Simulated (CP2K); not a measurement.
# Core excitations of 3-methylthiophene

Aim: the absorption lines of gas-phase 3-methylthiophene (S L₂,₃ edge), atom by atom, and how they depend on functional, basis and the core-level correction.

Method: linear-response TDDFT with core-valence separation, all-electron GAPW, in CP2K 2026.2.

**1. The starting structure**

Bond lengths: C1–C2 1.491 Å, C2–C3 1.433 Å, C3–C4 1.377 Å, C4–S5 1.708 Å, C2–C6 1.382 Å, S5–C6 1.710 Å, C1–H7 1.095 Å, C1–H8 1.095 Å, C1–H9 1.095 Å, C3–H10 1.084 Å, C4–H11 1.081 Å, C6–H12 1.082 Å. Angles: C1–C2–C3 124.5°, C1–C2–C6 124.8°, C3–C2–C6 110.7°, C2–C1–H7 111.1°, C2–C1–H8 110.1°, C2–C1–H9 110.9°, H7–C1–H8 108.4°, H7–C1–H9 107.8°, H8–C1–H9 108.4°, C2–C3–C4 112.7°, C2–C3–H10 124.4°, C4–C3–H10 122.9°, C3–C4–S5 112.0°, C3–C4–H11 127.8°.

**2. Geometry**

The start structure is a rough guess, built from the bonding pattern.

run.inp reads:

```
&GLOBAL
  PROJECT mol
  RUN_TYPE GEO_OPT
  PRINT_LEVEL LOW
  PREFERRED_DIAG_LIBRARY SCALAPACK
&END GLOBAL
&MOTION
  &GEO_OPT
    OPTIMIZER BFGS
    MAX_ITER 60
    MAX_FORCE 6.0E-4
    MAX_DR 6.0E-3
    RMS_DR 3.0E-3
  &END GEO_OPT
&END MOTION
&FORCE_EVAL
  &DFT
    BASIS_SET_FILE_NAME BASIS_MOLOPT_UZH
    POTENTIAL_FILE_NAME POTENTIAL_UZH
    CHARGE 0
    &MGRID
      CUTOFF 320
      REL_CUTOFF 40
    &END MGRID
    &SCF
      EPS_SCF 1.0E-6
      MAX_SCF 60
    &END SCF
    &XC
      &XC_FUNCTIONAL PBE
      &END XC_FUNCTIONAL
    &END XC
  &END DFT
  &SUBSYS
    &CELL
      ABC 13 13 13
      PERIODIC XYZ
    &END CELL
    &TOPOLOGY
      &CENTER_COORDINATES
      &END CENTER_COORDINATES
    &END TOPOLOGY
    &COORD
      C    -1.734600   -0.164200    0.081800
      C    -0.270200    0.101700   -0.003500
      C     0.745400   -0.901900    0.120000
      C     2.017400   -0.388100   -0.002000
      S     2.003200    1.299200   -0.268700
      C     0.294200    1.344600   -0.222000
      H    -2.274700    0.717000    0.443400
      H    -2.127400   -0.429400   -0.904900
      H    -1.941600   -0.990300    0.769800
      H     0.549900   -1.953900    0.291400
      H     2.955700   -0.922600    0.051900
      H    -0.217400    2.288000   -0.357300
    &END COORD
    &KIND C
      BASIS_SET TZV2P-MOLOPT-PBE-GTH-q4
      POTENTIAL GTH-PBE-q4
    &END KIND
    &KIND S
      BASIS_SET TZV2P-MOLOPT-PBE-GTH-q6
      POTENTIAL GTH-PBE-q6
    &END KIND
    &KIND H
      BASIS_SET TZV2P-MOLOPT-PBE-GTH-q1
      POTENTIAL GTH-PBE-q1
    &END KIND
  &END SUBSYS
&END FORCE_EVAL
```

Started as:

```console
OMP_NUM_THREADS=2 cp2k.psmp -i run.inp -o run.out
```

Numbers of over 12 decimals in the logs are rounded to 6 here.

What it wrote:

```text
 [... set-up and first SCF ...]
    17 DIIS/Diag.  0.45E-06    1.3     0.00000045       -42.2026095391 -4.23E-12
  *** SCF run converged in    17 steps ***
  Electronic density on regular grids:        -32.0000000000       -0.0000000000
  Core density on regular grids:               31.9999999973       -0.0000000027
  Total charge density on r-space grids:       -0.0000000027
  Total charge density g-space grids:          -0.0000000027
  Overlap energy of the core charge distribution:               2.81667e-06
[...]
Total charge density on r-space grids:       -0.0000000028
  Total charge density g-space grids:          -0.0000000028
  Overlap energy of the core charge distribution:               2.62042e-06
  Self energy of the core charge distribution:                -99.269338
  Core Hamiltonian energy:                                     29.179030
  Hartree energy:                                              40.971350
  Exchange-correlation energy:                                -13.084535
  Total energy:                                               -42.203490
 ENERGY| Total FORCE_EVAL ( QS ) energy [hartree]            -42.203490
```

The job ended after 9.6 min (2 threads of Arm Neoverse V2, shared host; peak memory 1.2 GiB; 15 min of CPU time).

The optimisation converged. Bond lengths (Å): C1–C2 1.503, C2–C3 1.430, C2–C6 1.379, C3–C4 1.375, C4–S5 1.718, S5–C6 1.720, C–H 1.086 to 1.100.

**3. S L₂,₃ edge, PBEh(45%), aug-cc-pVDZ**

One atom of each bonding pattern is excited: S5 (bonded to 2 C).

run.inp reads:

```
&GLOBAL
  PROJECT mol
  RUN_TYPE ENERGY
  PRINT_LEVEL LOW
  PREFERRED_DIAG_LIBRARY SCALAPACK
&END GLOBAL
&FORCE_EVAL
  &DFT
    BASIS_SET_FILE_NAME EMSL_BASIS_SETS
    POTENTIAL_FILE_NAME POTENTIAL
    AUTO_BASIS RI_XAS MEDIUM
    CHARGE 0
    &MGRID
      CUTOFF 300
      REL_CUTOFF 50
      NGRIDS 5
    &END MGRID
    &QS
      METHOD GAPW
    &END QS
    &POISSON
      PERIODIC NONE
      PSOLVER WAVELET
    &END POISSON
    &SCF
      SCF_GUESS ATOMIC
      EPS_SCF 1.0E-07
      MAX_SCF 60
    &END SCF
    &RELATIVISTIC
      METHOD ZORA
      ZORA_TYPE MP
      TRANSFORMATION ATOM
    &END RELATIVISTIC
    &XC
      &XC_FUNCTIONAL
        &HYB_GGA_XC_PBEH
          _BETA 0.45
        &END HYB_GGA_XC_PBEH
      &END XC_FUNCTIONAL
      &HF
        FRACTION 0.45
        &MEMORY
          MAX_MEMORY 4800
        &END MEMORY
      &END HF
    &END XC
    &XAS_TDP
      &DONOR_STATES
        DEFINE_EXCITED BY_INDEX
        ATOM_LIST 5
        STATE_TYPES 2p
        N_SEARCH 10
        LOCALIZE
      &END DONOR_STATES
      TAMM_DANCOFF T
      N_EXCITED 16
      EXCITATIONS RCS_SINGLET
      EXCITATIONS RCS_TRIPLET
      SOC
      GRID S 150 200
      &KERNEL
        RI_REGION 3
        &XC_FUNCTIONAL
          &HYB_GGA_XC_PBEH
            _BETA 0.45
          &END HYB_GGA_XC_PBEH
        &END XC_FUNCTIONAL
        &EXACT_EXCHANGE
          FRACTION 0.45
        &END EXACT_EXCHANGE
      &END KERNEL
    &END XAS_TDP
    &LOCALIZE
    &END LOCALIZE
  &END DFT
  &SUBSYS
    &CELL
      ABC 14 14 14
      PERIODIC NONE
    &END CELL
    &TOPOLOGY
      &CENTER_COORDINATES
      &END CENTER_COORDINATES
    &END TOPOLOGY
    &COORD
      C    -1.729387   -0.220928    0.070105
      C    -0.262761    0.101917   -0.000817
      C     0.777531   -0.877836    0.058592
      C     2.038086   -0.335079   -0.027960
      S     1.974177    1.374771   -0.182114
      C     0.255099    1.373900   -0.130771
      H    -2.342195    0.683314   -0.029536
      H    -2.022299   -0.916794   -0.729516
      H    -1.987123   -0.699479    1.026325
      H     0.595076   -1.946646    0.159582
      H     2.995361   -0.846878   -0.012763
      H    -0.291564    2.309738   -0.201127
    &END COORD
    &KIND C
      BASIS_SET aug-cc-pVDZ
      POTENTIAL ALL
    &END KIND
    &KIND S
      BASIS_SET aug-cc-pVDZ
      POTENTIAL ALL
    &END KIND
    &KIND H
      BASIS_SET aug-cc-pVDZ
      POTENTIAL ALL
    &END KIND
  &END SUBSYS
&END FORCE_EVAL
```

What it wrote:

```text
[banner, memory and clock lines left out]
 [... set-up lines ...]
 [... banner ...]
 TOTAL NUMBERS AND MAXIMUM NUMBERS
  Total number of            - Atomic kinds:                                   3
                             - Atoms:                                         12
                             - Shell sets:                                    78
                             - Shells:                                        86
                             - Primitive Cartesian functions:                151
                             - Cartesian basis functions:                    208
                             - Spherical basis functions:                    196
  Maximum angular momentum of the orbital basis functions:                     2
 SCF PARAMETERS         Density guess:                                    ATOMIC
                        max_scf:                                              60
                        max_scf_history:                                       0
                        max_diis:                                              4
                        eps_scf:                                        1.00E-07
                        eps_scf_history:                                0.00E+00
                        eps_diis:                                       1.00E-01
                        eps_eigval:                                     1.00E-05
                        level_shift [a.u.]:                             0.000000
                        Mixing method:                           DIRECT_P_MIXING
                        No outer SCF
 Extrapolation method: initial_guess
 Number of electrons:                                                         52
 Number of occupied orbitals:                                                 26
 Number of molecular orbitals:                                                26
 Number of orbital functions:                                                196
 Number of independent orbital functions:                                    196
 SCF WAVEFUNCTION OPTIMIZATION
  Step     Update method      Time    Convergence         Total energy    Change
     1 P_Mix/Diag. 0.40E+00   17.9     2.43311353      -595.5043382361 -5.96E+02
     2 P_Mix/Diag. 0.40E+00    3.8     1.12132536      -594.5449153142  9.59E-01
     3 P_Mix/Diag. 0.40E+00    4.0     0.57329596      -594.1095918734  4.35E-01
     4 P_Mix/Diag. 0.40E+00    3.7     0.35553929      -593.9009051840  2.09E-01
     5 P_Mix/Diag. 0.40E+00    3.7     0.21752609      -593.7951562383  1.06E-01
     6 P_Mix/Diag. 0.40E+00    3.9     0.13164463      -593.7389187451  5.62E-02
     7 P_Mix/Diag. 0.40E+00    3.8     0.07936613      -593.7078574119  3.11E-02
     8 DIIS/Diag.  0.16E-02    3.8     0.06788757      -593.6902224833  1.76E-02
     9 DIIS/Diag.  0.19E-03    3.7     0.00012630      -593.6652934755  2.49E-02
    10 DIIS/Diag.  0.15E-03    3.9     0.00137515      -593.6652935423 -6.68E-08
    11 DIIS/Diag.  0.85E-04    3.7     0.00043758      -593.6652936725 -1.30E-07
    12 DIIS/Diag.  0.14E-04    3.7     0.00004682      -593.6652936895 -1.70E-08
    13 DIIS/Diag.  0.53E-05    3.7     0.00000759      -593.6652936899 -3.45E-10
    14 DIIS/Diag.  0.31E-05    3.8     0.00000430      -593.6652936899 -5.35E-11
    15 DIIS/Diag.  0.14E-05    3.7     0.00000249      -593.6652936899 -9.44E-12
    16 DIIS/Diag.  0.21E-06    3.7     0.00000041      -593.6652936899 -2.50E-12
    17 DIIS/Diag.  0.17E-06    3.7     0.00000032      -593.6652936899 -2.27E-13
    18 DIIS/Diag.  0.24E-07    3.6     0.00000002      -593.6652936899  1.14E-13
  *** SCF run converged in    18 steps ***
  Electronic density on regular grids:        -35.7343569575       16.2656430425
  Core density on regular grids:               52.0000000000       -0.0000000000
  Hard and soft densities (Lebedev):         -250.4524339211     -234.1867914937
  Total Rho_soft + Rho1_hard - Rho1_soft      -51.9999993849
  Total charge density (r-space):               0.0000006151
  Total Rho_soft + Rho0_soft (g-space):         0.0000007272
  Overlap energy of the core charge distribution:               9.44243e-06
  Self energy of the core charge distribution:               -325.970069
  Core Hamiltonian energy:                                   -263.806085
  Hartree energy:                                             108.536426
  Exchange-correlation energy:                                 -9.639977
  Hartree-Fock Exchange energy:                               -23.876779
  GAPW| Exc from hard and soft atomic rho1:                   -21.215606
  GAPW| local Eh = 1 center integrals:                        -57.693214
  Total energy:                                              -593.665294
  !===========================================================================!
  !                              XAS TDP                                      !
  !    Starting TDDFPT driven X-rays absorption spectroscopy calculations     !
  !===========================================================================!
  # Create and initialize the XAS_TDP environment
 LOCALIZE| The spread relative to a set of orbitals is computed
 LOCALIZE| Orbitals to be localized: Those with index between          1 and       10
 LOCALIZE| Spread defined by the Berry phase operator
 LOCALIZE| Optimal unitary transformation generated by Jacobi algorithm
  XAS_TDP| Reference calculation: Restricted Closed-Shell Kohn-Sham
  XAS_TDP| Tamm-Dancoff Approximation (TDA): On
  XAS_TDP| Transition Dipole Representation: VELOCITY
  XAS_TDP| EPS_PGF_XAS: 1.0E-05 (= EPS_PGF_ORB)
  XAS_TDP| EPS_FILTER: 1.0E-10
  XAS_TDP| Radial Grid(s) Info: Kind,  na,  nr
                                   S, 150, 200
  XAS_TDP| RI Region's Radius:  3.00 Ang
  XAS_TDP| XC Kernel Functional(s) used for the kernel:
 [... set-up lines ...]
  XAS_TDP| Exact Exchange Kernel: Yes
  EXACT_EXCHANGE| Scale: 0.450
  EXACT_EXCHANGE| Potential : Coulomb
  EXACT_EXCHANGE| EPS_SCREENING: 1.0E-08
  XAS_TDP| Overlap matrix occupation:  1.00
  # Localizing core orbitals for better identification
    Spread Functional     sum_in -w_i ln(|z_in|^2)    sum_in w_i(1-|z_in|^2)
                          sum_in w_i(1-|z_in|^2)/n
    Initial Spread (Berry) :                 1.5561412838        1.5529568855
                                             0.1552956885
    Localization by iterative Jacobi rotation
    Localization  for spin   1 converged in   5298 iterations
    Spread Functional     sum_in -w_i ln(|z_in|^2)    sum_in w_i(1-|z_in|^2)
                          sum_in w_i(1-|z_in|^2)/n
    Total Spread (Berry) :                   1.3001705627        1.2982191853
                                             0.1298219185
  # Diagonalize localized MOs wrt the KS matrix in the subspace of each excited
    atom for better donor state identification.
  # Assign the relevant subset of the   10  lowest energy MOs to excited atoms
                    Associated    Associated        Distance to   MO spread (Ang^2)
  Spin  MO index    atom index     atom kind    MO center (Ang)   -w_i ln(|z_ij|^2)
     1         1             5             S          5.066E-06           3.563E-03
     1         7             5             S          1.938E-03           7.639E-02
     1         8             5             S          8.588E-05           6.825E-02
     1         9             5             S          1.845E-03           6.819E-02
     1        10             5             S          3.904E-05           6.809E-02
  # Integrating the xc kernel on the atomic grids ...
      Excited atom, natoms in RI_REGION:
                 5                    7
  # Computing the RI 3-center Coulomb integrals ...
  # Computing the RI 3-center Exchange integrals for batch    1(/   1) of 1 atoms of kind: S
  # Start of calculations for donor state of type 2p for atom   5 of kind S
    The following localized MO(s) have been associated with the donor state(s)
    based on the overlap with the components of a minimal STO basis:
                                             Spin   MO index     overlap(sum)
                                                1          8          1.49271
                                                1          9          1.45323
                                                1         10          1.11360
    The next best overlap for spin 1 is 0.01345 for MO with index    7
    Mulliken population analysis retricted to the associated MO(s) yields:
                                                  Spin  MO index     charge
                                                     1         8      1.003
                                                     1         9      1.002
                                                     1        10      1.000
    Calculations done:
    First singlet XAS excitation energy (eV):                164.831824
    First triplet XAS excitation energy (eV):                164.556376
    First SOC XAS excitation energy (eV):                    164.249881
  !===========================================================================!
  !     End of TDDFPT driven X-rays absorption spectroscopy calculations      !
  !===========================================================================!
 ENERGY| Total FORCE_EVAL ( QS ) energy [hartree]           -593.665294
```

Wall time 93 s (2 threads); peak memory 2.3 GiB.

196 basis functions. The leading line of an atom is its first one with 35 % of the strongest within 2.5 eV of its lowest line over the strength cut. The first lines with a strength over 0.0003, states within 0.01 eV together:

```
              atom  energy (eV)  states  strength, one atom
S5 (bonded to 2 C)       164.41       2              0.0005
                         164.55       1              0.0020
                         164.87       1              0.0020
                         165.62       2              0.0016
                         165.97       1              0.0042
                         166.36       1              0.0009
                         166.44       1              0.0039
```

Broadened with Gaussians of full width 0.5 eV, alike atoms added (oscillator strength per eV; rows of zeros left out):

```
E (eV)    sum
164.25  0.003
164.50  0.006
164.75  0.006
165.00  0.004
165.25  0.002
165.50  0.004
165.75  0.008
166.00  0.010
166.25  0.016
166.50  0.022
166.75  0.011
167.00  0.004
167.25  0.008
167.50  0.018
167.75  0.017
168.00  0.007
168.25  0.005
168.50  0.007
168.75  0.007
169.00  0.005
169.25  0.003
169.50  0.004
169.75  0.004
170.00  0.003
```

**4. GW2X correction, S L₂,₃ edge**

Changed: GW2X switched on. The orbitals of the earlier run with this functional and basis are copied in, so most of the SCF is skipped.

Changes to run.inp since step 3:

```diff
@@ -25,3 +25,3 @@
     &SCF
-      SCF_GUESS ATOMIC
+      SCF_GUESS RESTART
       EPS_SCF 1.0E-07
@@ -72,2 +72,4 @@
       &END KERNEL
+      &GW2X
+      &END GW2X
     &END XAS_TDP
```

What it wrote:

```text
 [... SCF ...]
 Total energy:                                              -593.665294
 [...]
  # Start of calculations for donor state of type 2p for atom   5 of kind S
    The following localized MO(s) have been associated with the donor state(s)
    based on the overlap with the components of a minimal STO basis:
                                             Spin   MO index     overlap(sum)
                                                1          8          1.49271
                                                1          9          1.45323
                                                1         10          1.11360
    The next best overlap for spin 1 is 0.01345 for MO with index    7
    Mulliken population analysis retricted to the associated MO(s) yields:
                                                  Spin  MO index     charge
                                                     1         8      1.003
                                                     1         9      1.002
                                                     1        10      1.000
    - GW2X correction for donor MO with spin  1 and MO index    8:
                             iteration                convergence (eV)
                                     1                        9.128031
                                     2                        1.142035
                                     3                        0.007831
      Final GW2X shift for this donor MO (eV):   2.946773
    - GW2X correction for donor MO with spin  1 and MO index    9:
                             iteration                convergence (eV)
                                     1                        9.136095
[...]
Final GW2X shift for this donor MO (eV):   3.006888
    - GW2X correction for donor MO with spin  1 and MO index   10:
                             iteration                convergence (eV)
[...]
2                        1.159927
                                     3                        0.008117
      Final GW2X shift for this donor MO (eV):   3.001033
    Calculations done:
    First singlet XAS excitation energy (eV):                167.838645
    First triplet XAS excitation energy (eV):                167.541461
    First SOC XAS excitation energy (eV):                    167.240676
    Ionization potentials for XPS (GW2X + SOC):              172.119430
                                                             171.066057
                                                             170.973439
  !===========================================================================!
  !     End of TDDFPT driven X-rays absorption spectroscopy calculations      !
  !===========================================================================!
 ENERGY| Total FORCE_EVAL ( QS ) energy [hartree]           -591.992442
```

The job ended after 32 s (2 threads; peak memory 2.4 GiB).

The closing ENERGY line (-591.992 Ha) differs from the SCF total energy (-593.665 Ha); it is printed after the GW2X step and isn't used here.

The lowest line over the strength cut lies at 167.39 eV, against 164.41 eV (PBEh(45%), aug-cc-pVDZ).

Core ionisation energies at this level: S5 170.97/171.07/172.12 eV; the 2p½ level lies 1.10 eV above the 2p3/2 pair.

(Continued in part 2 of 2.)

[Banner, clock and machine lines of the logs are left out without a mark of their own.]

[Logs are printed without paths, hosts, clocks, repeated set-up lines and the standing remarks that a program may print on its own settings, such as how far it seeks lower states.]

[Hosts, paths, dates, database ids (printed as entryN), source tags and the programs' standing remarks are cut or masked in the printed files.]
